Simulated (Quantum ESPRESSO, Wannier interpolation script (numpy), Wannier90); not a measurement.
# Spin Hall response of 1T WSe2 monolayer, part 3 of 3

How well does 1T WSe2 monolayer turn a charge current into a spin current?

Quantum ESPRESSO and Wannier90; PBE, plane waves, spinors with spin–orbit coupling; Wannier interpolation.

So far. Step 3 (Relaxation): Over 8 geometries the lattice constant goes from 3.310 to 3.279 Å and the thickness between the outer atoms from 3.41 to 3.47 Å; the total force ends at 0.014 eV/Å. Step 4 (SCF on spinors): The run, held to time reversal, converged; its Fermi energy lies at 2.95 eV on this program's zero.

### Step 10. Interpolation on dense meshes

Level of this step: Wannier interpolation of PBE plane-wave DFT on spinors with spin-orbit coupling, PseudoDojo norm-conserving fully relativistic potentials; rigid bands, intrinsic parts (Wannier interpolation script (numpy)).

Now the model is summed over the zone. Several meshes show the convergence; the finer ones use the symmetry of the state to skip equivalent points.

A script takes Wannier90's subspace and gauge as they are, with no iterations of its own, and reads the exact spin matrices. Pairs of states closer than 0.02 eV are damped in the spin and orbital sums (the key broadening serves the optics alone). Meshes are rounded to multiples of the Wannier mesh, and the results are averaged over the point group, which imposes its zeros and equalities. The cell holds 16.2 Å along the normal, vacuum included. Logs give S/cm of that cell; tables and results give the sheet's conductance, and components with a current or field along the normal have no meaning.

Contents of berry.in:

```
seed = w
model = wannier90
reduce_mesh = true
fermi_energy = 2.95304
temperature = 100
threads = 4
electrons = 18
meshes = 60 60 1  125 125 1  185 185 1
outer_window = -12.68 24.21
frozen_window = -12.68 5.95
broadening = 0.2
filled_bands = 18
```

Command:

```sh
python berry.py berry.in
```

Log:

```text
Wannier interpolation of Berry-phase quantities

 bands 94, functions 28, k-points 25 (5 5 1), neighbours 8
 states in the outer window: 78 to 92; frozen: 22 to 24
 subspace: Omega_I = 36.6310 A^2 [...]; least singular value of the projections 2.95e-01; [...]; share on the trial orbitals 0.9541
 total spread 47.5688 A^2
   n      centre (A)                     spread (A^2)
   1    0.0000    0.0000    8.1250     2.3930
   2    0.0000    0.0000    8.1250     2.3930
   3    0.0000    0.0000    8.1250     1.7901
   4    0.0000    0.0000    8.1250     1.7901
   5    0.0000    0.0000    8.1250     1.6069
   6    0.0000    0.0000    8.1250     1.6069
[...]
sums are averaged over 24 operations of the point group (12 with time reversal)
 Fermi level of the model for 18 electrons at 100 K: 3.0147 eV (+62 meV from the typed one)
 model ready after 1 s

 anomalous Hall conductivity at the Fermi level (S/cm)
   mesh            T = 0: yz          zx          xy    |  T: yz          zx          xy       seconds   points summed
   60   60    1          0.0         0.0         0.0  |         0.0         0.0         0.0       1.2      3600
  125  125    1          0.0         0.0         0.0  |         0.0         0.0         0.0       0.6      1625
  185  185    1          0.0         0.0         0.0  |         0.0         0.0         0.0       1.1      3325
 mesh 60 60 1: spin Hall z:xy x:yz y:zx    -377.7     -15.0      -0.2; orbital    -241.1      83.0    1122.2; Nernst   0.000   0.000   0.000
 mesh 125 125 1: spin Hall z:xy x:yz y:zx    -377.1     -15.1      -0.2; orbital    -234.8      82.6    1117.6; Nernst   0.000   0.000   0.000
 mesh 185 185 1: spin Hall z:xy x:yz y:zx    -377.6     -15.1      -0.1; orbital    -233.5      82.6    1116.3; Nernst   0.000   0.000   0.000
 largest part removed by the averaging on the shifted mesh 60 60 1 (noise of model and mesh): ahc 0, shc 0, ohc 7

 at the Fermi level, T = 100 K: states below 18.000, density of states 1.282 /eV a cell
[...]
plasma energies xx yy zz (eV):    2.113    2.113    0.000
[...]
spin Hall conductivity ((hbar/e) S/cm); rows current, columns field
   x       -43.9        0.0        0.0
             0.0       43.9      -15.1
             0.0        0.1        0.0
   y         0.0       43.9       15.1
            43.9        0.0        0.0
            -0.1        0.0        0.0
   z         0.0     -377.6        0.0
           377.6        0.0        0.0
             0.0        0.0        0.0
 orbital (atom-centred) Hall conductivity ((hbar/e) S/cm); rows current, columns field
   x        79.2        0.0        0.0
             0.0      -79.2       82.6
             0.0    -1116.3        0.0
   y         0.0      -79.2      -82.6
           -79.2        0.0        0.0
          1116.3        0.0        0.0
   z         0.0     -233.5        0.0
           233.5        0.0        0.0
             0.0        0.0        0.0
[...]
hybrid Wannier centres of the lowest 18 bands of the model
   normal  place   least direct gap (eV)   Z2
   b3      0.0          0.233                  0

 done after 4 s
```

It took 4.8 s on 4 threads of Arm Neoverse V2, shared host; peak memory 0.19 GiB; 14 s of CPU time.

The model misses the run's bands near the Fermi energy by more than 50 meV r.m.s. or 400 meV, so its sums are not taken as properties.

Numbers from this step:

```yaml
least_singular_value_of_the_projections: 0.2946
miss_along_the_path_near_the_fermi_energy_r_m_s: 0.0508 eV
miss_along_the_path_near_the_fermi_energy_largest: 0.1633 eV
```

### Step 11. Spin Hall conductivity by postw90

postw90 gives one component by its own formula, as a check of size and sign.

Contents of w.win:

```
(the same file with)
berry = true
berry_task = shc
shc_method = qiao
berry_kmesh = 55 55 1
shc_alpha = 1
shc_beta = 2
shc_gamma = 3
kubo_adpt_smr = false
kubo_smr_fixed_en_width = 0.1
fermi_energy_min = 1.9530
fermi_energy_max = 3.9530
fermi_energy_step = 0.1
```

Command:

```sh
OMP_NUM_THREADS=1 mpirun -n 4 postw90.x w > shc.out
```

Log:

```text
[excerpt: banners, tables of k-points and intermediate centres left out]
                                    SYSTEM
                                    ------
                              Lattice Vectors (Ang)
                    a_1     3.278712   0.000000   0.000000
                    a_2    -1.639356   2.839448   0.000000
                    a_3     0.000000   0.000000  16.250000
                   Unit Cell Volume:     151.28318  (Ang^3)
                        Reciprocal-Space Vectors (Ang^-1)
                    b_1     1.916358   1.106410  -0.000000
                    b_2     0.000000   2.212819   0.000000
                    b_3     0.000000  -0.000000   0.386658
 *----------------------------------------------------------------------------*
 |   Site       Fractional Coordinate          Cartesian Coordinate (Ang)     |
 +----------------------------------------------------------------------------+
 | w    1   0.00000   0.00000   0.50000   |    0.00000   0.00000   8.12500    |
 | se   1   0.33333   0.66667   0.60666   |   -0.00000   1.89297   9.85819    |
 | se   2   0.66667   0.33333   0.39334   |    1.63936   0.94648   6.39181    |
 *----------------------------------------------------------------------------*
 *-------------------------------- POSTW90 -----------------------------------*
 |  Number of Wannier Functions               :                28             |
 |  Number of electrons per state             :                 1             |
 |  Scissor shift applied to conduction bands :             0.000             |
 |  Number of valence bands                   :       not defined             |
 |  Fermi energy     :      21 steps from    1.953 to    3.953 eV             |
 |  Output verbosity (1=low, 5=high)          :                 1             |
[... cut ...]
 | Completeness relation is fully satisfied [Eq. (B1), PRB 56, 12847 (1997)]  |
 +----------------------------------------------------------------------------+
 |                  b_k Vectors (Ang^-1) and Weights (Ang^2)                  |
 |                  ----------------------------------------                  |
 |            No.         b_k(x)      b_k(y)      b_k(z)        w_b           |
 |            ---        --------------------------------     --------        |
 +----------------------------------------------------------------------------+
 |                           b_k Directions (Ang^-1)                          |
 |                           -----------------------                          |
 |            No.           x           y           z                         |
 |            ---        --------------------------------                     |
 +----------------------------------------------------------------------------+
 Reading restart information from file w.chk :
 written on   at 01:02:49 ... done
 Reading overlaps from w.mmn in get_AA_R
 Computed and read Wannier centres different. This can happen for guiding_centres=T
 Reading spin matrices from w.spn in get_SS_R : Created
 Reading spin matrices from w.spn in get_SHC_R : Created
 Reading overlaps from w.mmn in get_SHC_R
 Properties calculated in module  b e r r y
   * Spin Hall Conductivity
     Qiao's SHC (Phys.Rev.B 98.214402)
     Fermi energy scan
 Calculation started
   k-points       wall      diff
 Interpolation grid: 55 55 1
 Using fixed smearing
       fixed smearing width    0.100 eV
 Output data files related to Spin Hall conductivity:
   * w-shc-fermiscan.dat
 All done: postw90 exiting
```

T = 0 K, mesh [55, 55, 1]. Spin Hall conductivity, z:xy against shift of the Fermi energy, zero at the Fermi energy typed for the model:

```tsv
shift of the Fermi energy (eV)	spin Hall conductivity, z:xy ((hbar/e) e²/h)
-1.000	-0.725
-0.900	-0.614
-0.800	-0.562
-0.700	-0.551
-0.600	-0.575
-0.500	-0.675
-0.400	-0.807
-0.300	-0.994
-0.200	-1.27
-0.100	-1.53
0.000	-1.7
0.100	-1.42
0.200	-1.14
0.300	-0.476
0.400	-0.827
0.500	-1.49
0.600	-1.52
0.700	-1.04
0.800	-0.222
0.900	0.227
1.000	0.545
```

The scan is centred on the Fermi energy typed for the model. At zero temperature and on this coarse mesh it is a rough check.

### Step 12. Results

```yaml
hall_conductivities: none obtained
```

In words: No Hall value is taken from this chain: the model missed its limits, as told above.

[Logs and program files are shortened in this print: banners, set-up blocks, solver, clock and traceback lines can be left out without a mark of their own.]

[Logs are printed without paths, hosts, clocks, repeated set-up lines and the standing remarks that a program may print on its own settings, such as how far it seeks lower states.]

[Hosts, paths, dates, database ids (printed as entryN), source tags and the programs' standing remarks are cut or masked in the printed files.]

[Where a cell is said to come from a database of computed structures, the database is the Materials Project.]

[Lattice constants of own cells that a recipe calls measured were typed without a cited source.]

[This study's Quantum ESPRESSO runs used version 7.5.]
